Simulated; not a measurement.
# BiBr3 monolayer in a perpendicular field, part 4 of 4

Wanted: the out-of-plane response of the BiBr3 monolayer. A positive field points along +c.

Plane-wave DFT, PBEsol-D3(BJ), built-in PAW (the session's first sound run).

So far. Step 13 (With spin-orbit coupling, k-mesh 6×6×1): The gap is 2.15 eV, with the valence edge 6.95 eV and the conduction edge 4.79 eV under the upper vacuum level. Step 14 (With spin-orbit coupling, k-mesh 6×6×1, field 0.3 V/Å): The dipole is 0.350 e·Å, and the gap 2.151 eV.

## Step 15: Varying the input: kpoints.mp_grid.shift = [0.5, 0.5, 0.0]

This step: plane-wave DFT, PBEsol-D3(BJ), built-in PAW.

A run with a changed input: it repeats the earlier run at 0.1 V/Å with kpoints.mp_grid.shift to [0.5, 0.5, 0.0].

input.yaml

```yaml
crystal:
  lattice:
    - [7.0129947366, 0.0, 0.0]
    - [-3.5064973683, 6.0734315985, 0.0]
    - [0.0, 0.0, 21.3358161242]
  atoms:
    - { symbol: Br, position: [0.661080258, 0.0, 0.4218259076] }
    - { symbol: Br, position: [0.0, 0.661080258, 0.4218259076] }
    - { symbol: Br, position: [0.338919742, 0.338919742, 0.4218259076] }
    - { symbol: Bi, position: [0.3333333333, 0.6666666667, 0.5] }
    - { symbol: Bi, position: [0.6666666667, 0.3333333333, 0.5] }
    - { symbol: Br, position: [0.338919742, 0.0, 0.5781740924] }
    - { symbol: Br, position: [0.0, 0.338919742, 0.5781740924] }
    - { symbol: Br, position: [0.661080258, 0.661080258, 0.5781740924] }
kpoints:
  mp_grid: { grid: [12, 12, 1], shift: [0.5, 0.5, 0.0] }
  band_path:
    path: [[0, 0, 0], [0.5, 0, 0], [0.33333333, 0.33333333, 0], [0, 0, 0]]
    npoints: 16
hamiltonian:
  xc: pbesol
  dispersion: d3bj
scf:
  occupations: { method: fermi_dirac, width: 0.05 }
  convergence: { dr2_threshold: 1.0e-10 }
efield:
  axis: 3
  dipole_correction: true
  ramp_position: 0.9484
  ramp_width: 0.1031
  amplitude: 0.1
output:
  write_potential: true
  write_density: true
  volumetric_format: npy
```

On the command line:

```sh
$ dft run input.yaml --threads 4 --pin off --max-ram 12288MiB --backend cpu --events-out ev --progress --plain --runs-dir out
```

Numbers of over 12 decimals in the logs are rounded to 6 here.

Output:

```text
Warning: crystal.symmetry: narrowed to the stabiliser of the k-point mesh — unitary ops 6 → 2; excluded 4 operations that carry a point of the 12×12×1 mesh (shift [0.5, 0.5, 0]) off the mesh (the run samples exactly the mesh kpoints.mp_grid names, as under crystal.symmetry.detect: false, and its converged state has the mesh's symmetry, not the crystal's; ε∞, the Born charges and the force constants of a linear response (`dielectric:` by the response, `phonons.method: dfpt`) are averaged over those of the crystal's operations that the state keeps within a tolerance, where `mesh_tensors`, `unaveraged_element` or `gamma_mean_max_change_ev_ang2` stands beside them; [rest of the remark cut]
[...]
Crystal: 8 atoms, lattice volume = 908.755 Å³
Basis set: ecut = 420 eV, 17813 PW (Γ)
Bands: 44, of which v1, the nominal top of the filled ones, is band 36 counted from 1 (35 counted from 0)
Symmetry: 2 space group operations
k-points: 42 of 144 (time reversal used)
[...]
SCF iter   1: F=—  HF=-40911.186162 eV  |F-HF|=—  |Δ(HF+E_count)|=         —  Δρ=1.37e-2  dr2=4.82e0  ethr=3.10e-3  p=0.121 e·Å  D=2.41e-2 V/Å  ΔV_dip=-0.51 eV  dr2_dipole=1.64e-4  V_vac-E_F(+/−)=5.95/4.62 eV  ⟨swp⟩=14.3  Hψ=10291  notcnv=0
[...]
SCF iter  12: F=-40909.813105 eV  HF=-40909.813105 eV  |F-HF|=2.18e-11  |Δ(HF+E_count)|=  4.37e-11  Δρ=3.55e-8  dr2=2.22e-11  ethr=1.00e-12  p=0.116 e·Å  D=2.30e-2 V/Å  ΔV_dip=-0.49 eV  dr2_dipole=1.25e-13  V_vac-E_F(+/−)=6.16/4.80 eV  ⟨swp⟩=2.5  Hψ=3551  notcnv=0
SCF 1 converged in 12 iterations: F = -40909.813105 eV  dr2 = 2.22e-11
[...]
SCF converged after 12 iterations
Free energy (F): -40909.813105 eV
[...]
Internal energy: -40909.813105 eV  (E = F + TS)
E sigma→0 (E₀):  -40909.813105 eV
Fermi energy:    -2.521070 eV
Dipole field:    D = 0.023036 V/Å  (p = 0.115687 e·Å, saw-weighted, corrected)
Work function:   not extracted (applied field tilts the vacuum); planar V_es + V_field profile in the machine report
[...]
--- Band table (eV; the first three rows and the last of 42) ---
  k-point 0: bands = [... 32 lower, -4.5340, -4.5106, -4.2442, -4.2360, -1.0821, -0.3627, -0.3444, 0.0023, ... 4 higher]
  k-point 1: bands = [... 32 lower, -4.5857, -4.5248, -4.2139, -4.1371, -0.9506, -0.3898, -0.3274, -0.0309, ... 4 higher]
  k-point 2: bands = [... 32 lower, -4.6380, -4.5597, -4.1952, -4.0808, -0.8004, -0.3946, -0.3004, -0.0713, ... 4 higher]
  k-point 41: bands = [... 32 lower, -4.7227, -4.5524, -4.2965, -4.0766, -0.6122, -0.5215, -0.2761, -0.0214, ... 4 higher]
```

It took 42 s on 4 threads of AMD EPYC 9R14 (Zen 4), shared host; peak memory 2.3 GiB.

This step gave:

```
gap on the k-mesh                  : 2.955 eV
dipole along the normal            : 0.1157 e·Å
gap along the path                 : 2.938 eV
smallest direct gap along the path : 3.128 eV
gap, the smaller of path and mesh  : 2.938 eV
```

Deep bands are left out, so band numbers here count from the lowest band kept and differ from the log's. The electronic bands at the labelled points (eV, zero at the Fermi level of the run, which the smearing sets inside the gap; v1 is the highest filled band, c1 the lowest empty one):

```csv
point,v4,v3,v2,v1,c1,c2,c3,c4
Γ,-1.99,-1.99,-1.78,-1.74,1.39,2.17,2.17,2.53
halfway,-2.11,-2.07,-1.67,-1.55,1.75,2.12,2.22,2.45
M,-2.20,-2.02,-1.78,-1.56,1.92,1.98,2.25,2.50
halfway,-2.10,-2.02,-1.79,-1.66,1.85,1.94,2.17,2.56
K,-2.00,-2.00,-1.79,-1.79,1.84,1.84,2.12,2.61
halfway,-2.18,-2.01,-1.68,-1.57,1.75,2.20,2.21,2.46
Γ,-1.99,-1.99,-1.78,-1.74,1.39,2.17,2.17,2.53
```

```csv
quantity,this run,earlier run,difference
dipole along the normal (e·Å),0.1157,0.1157,4.9e-6
gap along the path (eV),2.938,2.938,-2.0e-6
smallest direct gap along the path (eV),3.128,3.128,-3.0e-6
gap on the k-mesh (eV),2.955,2.939,0.016
```

What moves beyond 0.01 in its unit (for the dipole 0.5 % and 5e-5 e·Å): gap on the k-mesh (+0.016 eV).

## Step 16: The same run with other settings

Another changed input: it repeats the earlier run at 0.1 V/Å with basis.ecutwfc to 300 eV.

Changes to input.yaml since step 15:

```diff
@@ -15,3 +15,3 @@
 kpoints:
-  mp_grid: { grid: [12, 12, 1], shift: [0.5, 0.5, 0.0] }
+  mp_grid: { grid: [12, 12, 1] }
   band_path:
@@ -35 +35,3 @@
   volumetric_format: npy
+basis:
+  ecutwfc: "300 eV"
```

Output:

```text
Warning: basis.ecutwfc = 300 eV is below the records' recommended 420 eV, and the density's cutoff is lower with it unless basis.ecutrho_ratio is high enough to keep the records' density cutoff: compare with a run at a higher cutoff
Warning: basis.ecutrho_ratio 4 (ecutrho = 1200 eV, dense FFT grid 40×40×125): the grid does not resolve the core-correction charge of Br (measure 0.08 e/Å^2.5); warned from 0.08. The energy and each atom's force then go with where the atoms sit on the grid: [figures from the program's tests cut] If this deck is also warned that a cutoff or its ratio is below what is recommended, mend that before anything below. First try basis.xc_grid, which is 1 on this run (the dense grid itself), where it is not refused (2, then 3). Above 1 the core-correction charge is laid on the exchange–correlation grid, and this warning is never given, whether or not the level is enough: [rest of the remark cut]
[...]
Crystal: 8 atoms, lattice volume = 908.755 Å³
Basis set: ecut = 300 eV, 10669 PW (Γ)
Bands: 44, of which v1, the nominal top of the filled ones, is band 36 counted from 1 (35 counted from 0)
Symmetry: 6 space group operations
k-points: 19 of 144 (time reversal used)
[...]
SCF iter   1: F=—  HF=-40910.895276 eV  |F-HF|=—  |Δ(HF+E_count)|=         —  Δρ=1.38e-2  dr2=4.85e0  ethr=3.10e-3  p=0.123 e·Å  D=2.45e-2 V/Å  ΔV_dip=-0.52 eV  dr2_dipole=1.74e-4  V_vac-E_F(+/−)=5.94/4.62 eV  ⟨swp⟩=13.1  Hψ=4406  notcnv=0
[...]
SCF iter  11: F=-40909.516821 eV  HF=-40909.516821 eV  |F-HF|=2.91e-11  |Δ(HF+E_count)|=   1.14e-9  Δρ=7.21e-8  dr2=7.67e-11  ethr=1.00e-12  p=0.116 e·Å  D=2.30e-2 V/Å  ΔV_dip=-0.49 eV  dr2_dipole=9.40e-13  V_vac-E_F(+/−)=6.15/4.80 eV  ⟨swp⟩=15.9  Hψ=3010  notcnv=0
SCF 1 converged in 11 iterations: F = -40909.516821 eV  dr2 = 7.67e-11
[...]
SCF converged after 11 iterations
Free energy (F): -40909.516821 eV
[...]
Internal energy: -40909.516821 eV  (E = F + TS)
E sigma→0 (E₀):  -40909.516821 eV
Fermi energy:    -2.519291 eV
Dipole field:    D = 0.023024 V/Å  (p = 0.115630 e·Å, saw-weighted, corrected)
Work function:   not extracted (applied field tilts the vacuum); planar V_es + V_field profile in the machine report
[...]
--- Band table (eV; the first three rows and the last of 19) ---
  k-point 0: bands = [... 32 lower, -4.5131, -4.5131, -4.3033, -4.2622, -1.1224, -0.3427, -0.3427, 0.0187, ... 4 higher]
  k-point 1: bands = [... 32 lower, -4.5331, -4.5223, -4.2441, -4.2239, -1.0596, -0.3604, -0.3358, 0.0050, ... 4 higher]
  k-point 2: bands = [... 32 lower, -4.5754, -4.5527, -4.2121, -4.1242, -0.9101, -0.3916, -0.3133, -0.0351, ... 4 higher]
  k-point 18: bands = [... 32 lower, -4.5282, -4.5282, -4.3118, -4.3118, -0.6770, -0.6770, -0.3917, 0.0946, ... 4 higher]
```

Elapsed: 14 s, on 4 threads; peak memory 1.2 GiB.

```
                               quantity  this run  earlier run  difference
          dipole along the normal (e·Å)    0.1156       0.1157     -5.2e-5
                gap along the path (eV)     2.949        2.938       0.011
smallest direct gap along the path (eV)     3.140        3.128       0.011
                 gap on the k-mesh (eV)     2.950        2.939       0.011
```

What moves beyond 0.01 in its unit (for the dipole 0.5 % and 5e-5 e·Å): smallest direct gap along the path (+0.0114 eV), gap on the k-mesh (+0.0112 eV) and gap along the path (+0.0112 eV).

The change shows in the results, which are not taken further.

## Step 17: Summary of results

```
gap without field                             : 2.94 eV
ionisation energy, upper face                 : 7.06 eV
electron affinity, upper face                 : 4.12 eV
equivalent conductor thickness, atoms held    : 4.91 Å
equivalent conductor thickness, atoms relaxed : 5.19 Å
```

**Reading.** The induced dipole equals that of a perfect conductor 4.91 Å thick, while the outer atoms lie 3.34 Å apart; an out-of-plane ε follows only once a thickness t is chosen, by 1 − 1/ε = 4.91 Å / t. The gap stays within 0.01 eV of 2.94 eV over the fields run, up to 0.35 V/Å in size. Letting the atoms follow the field adds 0.27 Å to the equivalent conductor thickness: the ionic part of the response. Semilocal functionals give gaps that are too small, and excitons are not included. The field series itself is without spin-orbit coupling. With this functional, D3(BJ) tends to leave the relaxed cell short of measured lattice constants, by some per cent.

[Logs are printed without paths, hosts, clocks, repeated set-up lines and the standing remarks that a program may print on its own settings, such as how far it seeks lower states.]

[Hosts, paths, dates, database ids (printed as entryN), source tags and the programs' standing remarks are cut or masked in the printed files.]

[Maps of the electrostatic potential energy from the program leave out the sawtooth potential of an applied field or a dipole correction, so their vacuum need not be flat; planar profiles and work functions include it.]
